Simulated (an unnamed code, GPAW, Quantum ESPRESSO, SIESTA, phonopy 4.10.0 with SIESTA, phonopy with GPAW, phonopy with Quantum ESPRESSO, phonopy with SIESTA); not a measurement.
# Na3Be (Pm-3m): frozen phonons in the unit cell, part 2 of 2

Wanted: relaxed cell and Γ modes of Na3Be (Pm-3m), from more than one program.

Quantum ESPRESSO 7.5; DFT LDA, scalar-relativistic, plane waves, JTH PAW pseudopotentials (first level; the others are named where they enter).

So far, highest optical zone-centre mode (no LO-TO term) (cm⁻¹): step 5 (from forces to phonons, Quantum ESPRESSO LDA (own cell)) 195; step 8 (from forces to phonons, GPAW LDA (own cell)) 194.

The structure was built from a prototype and need not be the compound's stable phase.

## Step 10: Forces on displaced atoms, SIESTA LDA DZP

Strictly confined atomic orbitals (DZP) keep the basis small; forces then carry an error of the basis and a ripple from the real-space grid.

This step: DFT LDA, numerical atomic orbitals (DZP), PseudoDojo norm-conserving pseudopotentials converted to PSML (SIESTA 5.4.2).

forces.py

```python
import os
import numpy as np
from ase.io import read, write
from ase.units import Rydberg
from ase.calculators.siesta import Siesta
from ase.calculators.siesta.parameters import Species
from glob import glob

def calculator(label):
    return Siesta(label='siesta', directory=label, command='mpirun -n 4 siesta < PREFIX.fdf > PREFIX.out', xc='PW92', basis_set='DZP',
                  energy_shift=0.02 * Rydberg, mesh_cutoff=800 * Rydberg, spin='non-polarized', pseudo_path=os.path.abspath('pseudo'), symlink_pseudos=True,
                  species=[Species(symbol=e, basis_set='DZP', pseudopotential=e + '.psml') for e in ['Be', 'Na']],
                  fdf_arguments={'kgrid.MonkhorstPack': ['10 0 0 0.0', '0 10 0 0.0', '0 0 10 0.0'], 'SCF.DM.Tolerance': 1e-6, 'MaxSCFIterations': 200, 'SCF.MustConverge': True,
                                 'ElectronicTemperature': '0.1 eV', 'SCF.Mixer.Weight': 0.2, 'SCF.Mixer.History': 8, 'Diag.ParallelOverK': True, 'PAO.Polarization.NonPerturbative': True,
                                 'Grid.CellSampling': ['0.5 0.5 0.0', '0.5 0.0 0.5', '0.0 0.5 0.5']})

forces = []
for name in sorted(glob('POSCAR-*')):
    atoms = read(name, format='vasp')
    atoms.calc = calculator(name.replace('POSCAR', 'disp'))
    forces.append(atoms.get_forces())
    print(name, 'energy', round(atoms.get_potential_energy(), 6), 'eV  largest force', round(float(abs(forces[-1]).max()), 5), 'eV/A', flush=True)
np.save('forces.npy', np.array(forces))
```

POSCAR

```
Be Na
 1.0000000000000000
     4.5695550999999979    0.0000000000000000    0.0000000000000000
     0.0000000000000000    4.5695550999999979    0.0000000000000000
     0.0000000000000000    0.0000000000000000    4.5695550999999979
 Be  Na 
   1   3
Direct
  0.0000000000000000  0.0000000000000000  0.0000000000000000
  0.0000000000000000  0.5000000000000000  0.5000000000000000
  0.5000000000000000  0.0000000000000000  0.5000000000000000
  0.5000000000000000  0.5000000000000000  0.0000000000000000
```

displace.py

```python
import phonopy
from phonopy.interface.calculator import read_crystal_structure, write_supercells_with_displacements

cell, info = read_crystal_structure('POSCAR', interface_mode='vasp')
ph = phonopy.Phonopy(cell, supercell_matrix=[1, 1, 1], primitive_matrix='P')
ph.generate_displacements(distance=0.03)
write_supercells_with_displacements('vasp', ph.supercell, ph.supercells_with_displacements)
ph.save('phonopy_disp.yaml')
print(len(ph.supercells_with_displacements), 'displaced supercells of', len(ph.supercell), 'atoms')
```

Command:

```console
python displace.py
python forces.py
```

Numbers from this step:

```
net force left over, by displaced cell : 3.50e-4, 2.00e-4 eV/Å
```

The largest force components lie between 0.035 and 0.056 eV/Å.

## Step 11: From forces to phonons, SIESTA LDA DZP

phonons.py

```python
import numpy as np
import phonopy

ph = phonopy.load('phonopy_disp.yaml', produce_fc=False, is_nac=False)
f = np.load('forces.npy')
ph.forces = f - f.mean(axis=1, keepdims=True)
ph.produce_force_constants()
ph.symmetrize_force_constants()
ph.run_qpoints([[0, 0, 0]])
print('THz', np.round(ph.qpoints.frequencies[0], 3))
ph.set_irreps([0, 0, 0], degeneracy_tolerance=0.05)
ph.show_irreps()
```

Command:

```console
python phonons.py
```

Worked out from the results:

| Item | Value |
| --- | --- |
| highest optical zone-centre mode (no LO-TO term) | 214.0 cm⁻¹ |
| lowest optical zone-centre mode | 82.11 cm⁻¹ |

No LO-TO term; unit eigenvectors of the mass-weighted matrix. Modes at Γ, with each element's share of the kinetic energy:

```
mode  frequency (cm⁻¹)  symmetry  Be %  Na %
   1               0.0       T1u    12    88
   2               0.0       T1u    12    88
   3               0.0       T1u    12    88
   4              82.1       T2u     0   100
   5              82.1       T2u     0   100
   6              82.1       T2u     0   100
   7             200.2       T1u    83    17
   8             200.2       T1u    83    17
   9             200.2       T1u    83    17
  10             214.0       T1u     6    94
  11             214.0       T1u     6    94
  12             214.0       T1u     6    94
```

Displacements in mode 5 (82.1 cm⁻¹), the largest set to 1:
```
Be1  0.00  0.00  0.00
Na2  0.00 -0.15  0.38
Na3 -1.00  0.00 -0.38
Na4  1.00  0.15  0.00
```

Displacements in mode 11 (214.0 cm⁻¹), the largest set to 1:
```
Be1 -0.04  0.18  0.52
Na2 -0.07 -0.21 -0.60
Na3  0.04  0.35 -0.60
Na4  0.04 -0.21  1.00
```

The highest optical mode goes from 195 cm⁻¹ in the first level to 214 cm⁻¹ in the same cell.

## Step 12: Side by side: Quantum ESPRESSO LDA JTH PAW 50 (own cell) and SIESTA LDA DZP

Worked out from the results:

| Quantity | Value |
| --- | --- |
| root-mean-square difference | 21.52 cm⁻¹ |
| largest difference | 22.87 cm⁻¹ |

Optical modes, paired by symmetry label. Frequencies side by side, by row:

```
q (reciprocal lattice)  mode  Quantum ESPRESSO LDA JTH PAW 50 (own cell) (cm⁻¹)  SIESTA LDA DZP (cm⁻¹)
                 0 0 0     4                                                105                  82.11
                 0 0 0     5                                                105                  82.11
                 0 0 0     6                                                105                  82.11
                 0 0 0     7                                              177.8                  200.2
                 0 0 0     8                                              177.8                  200.2
                 0 0 0     9                                              177.8                  200.2
                 0 0 0    10                                                195                    214
                 0 0 0    11                                                195                    214
                 0 0 0    12                                                195                    214
```

The largest difference on the solved modes is 22.9 cm⁻¹, 12 % of the first level's highest frequency, on a mode that goes from 105 to 82 cm⁻¹. With one functional a miss of this size is no scatter between programs: it points to the atomic-orbital basis or the pseudopotentials of the second run.

## Step 13: All levels side by side

Results are set side by side.

Optical modes at the zone centre, no LO-TO term. Levels:

```
                                     level  volume (Å³/atom)  highest (cm⁻¹)  median (cm⁻¹)  lowest optical (cm⁻¹)  imaginary modes
Quantum ESPRESSO LDA JTH PAW 50 (own cell)             23.85             195          177.8                    105                0
                   GPAW LDA 650 (own cell)             23.94           193.9          176.5                  104.7                0
                            SIESTA LDA DZP             23.85             214          200.2                   82.1                0
                            SIESTA LDA DZP             23.85             214          200.2                   82.1                0
```

The highest mode spans 193.9 to 214.0 cm⁻¹ over the rows.

## Step 14: What came out

| Quantity | Value |
| --- | --- |
| space group after relaxation | Pm-3m |
| highest and lowest optical mode, Quantum ESPRESSO LDA JTH PAW 50 (own cell) | 195 and 105 cm⁻¹ |
| highest and lowest optical mode, GPAW LDA 650 (own cell) | 194 and 105 cm⁻¹ |
| highest and lowest optical mode, SIESTA LDA DZP | 214 and 82 cm⁻¹ |
| highest and lowest optical mode, SIESTA LDA DZP | 214 and 82 cm⁻¹ |
| highest optical zone-centre mode (no LO-TO term) (first level) | 195.0 cm⁻¹ |

What this shows: With Quantum ESPRESSO LDA the optical modes of Na3Be at the zone centre run from 105 to 195 cm⁻¹, so it is stable at Γ. In the first level's cell, SIESTA LDA DZP misses Quantum ESPRESSO LDA JTH PAW 50 by 11 % of its highest frequency (root mean square). Each in its own relaxed cell, GPAW LDA 650 misses Quantum ESPRESSO LDA JTH PAW 50 by 0.51 % of its highest frequency (root mean square). GPAW LDA 650 (own cell) and SIESTA LDA DZP stand 11 % apart by the same measure. Where modes are paired by rank, a crossing of modes can hide larger changes than these shares show. No row of the table has an imaginary mode at the zone centre; other wavevectors were not solved. These are harmonic frequencies at zero temperature: anharmonic shifts and linewidths and thermal expansion are left out. In a metal the frequencies hang on the k mesh and the smearing, most of all near Kohn anomalies. The runs are without spin polarisation, although the cell has an odd electron count or an open d or f shell, so a magnetic state was not tested. The unnamed code's run uses PAW files made for PBE under another functional. The structure is a hypothetical one, built on a prototype. The electrons are smeared by 0.1 eV in the forces, which acts like an electron temperature; in a metal or semimetal, modes can move by several per cent with it and with the k mesh.

[Host names and launcher messages were left out of these logs when they were recorded.]

[Logs are printed without paths, hosts, clocks, repeated set-up lines and the standing remarks that a program may print on its own settings, such as how far it seeks lower states.]

[Hosts, paths, dates, database ids (printed as entryN), source tags and the programs' standing remarks are cut or masked in the printed files.]
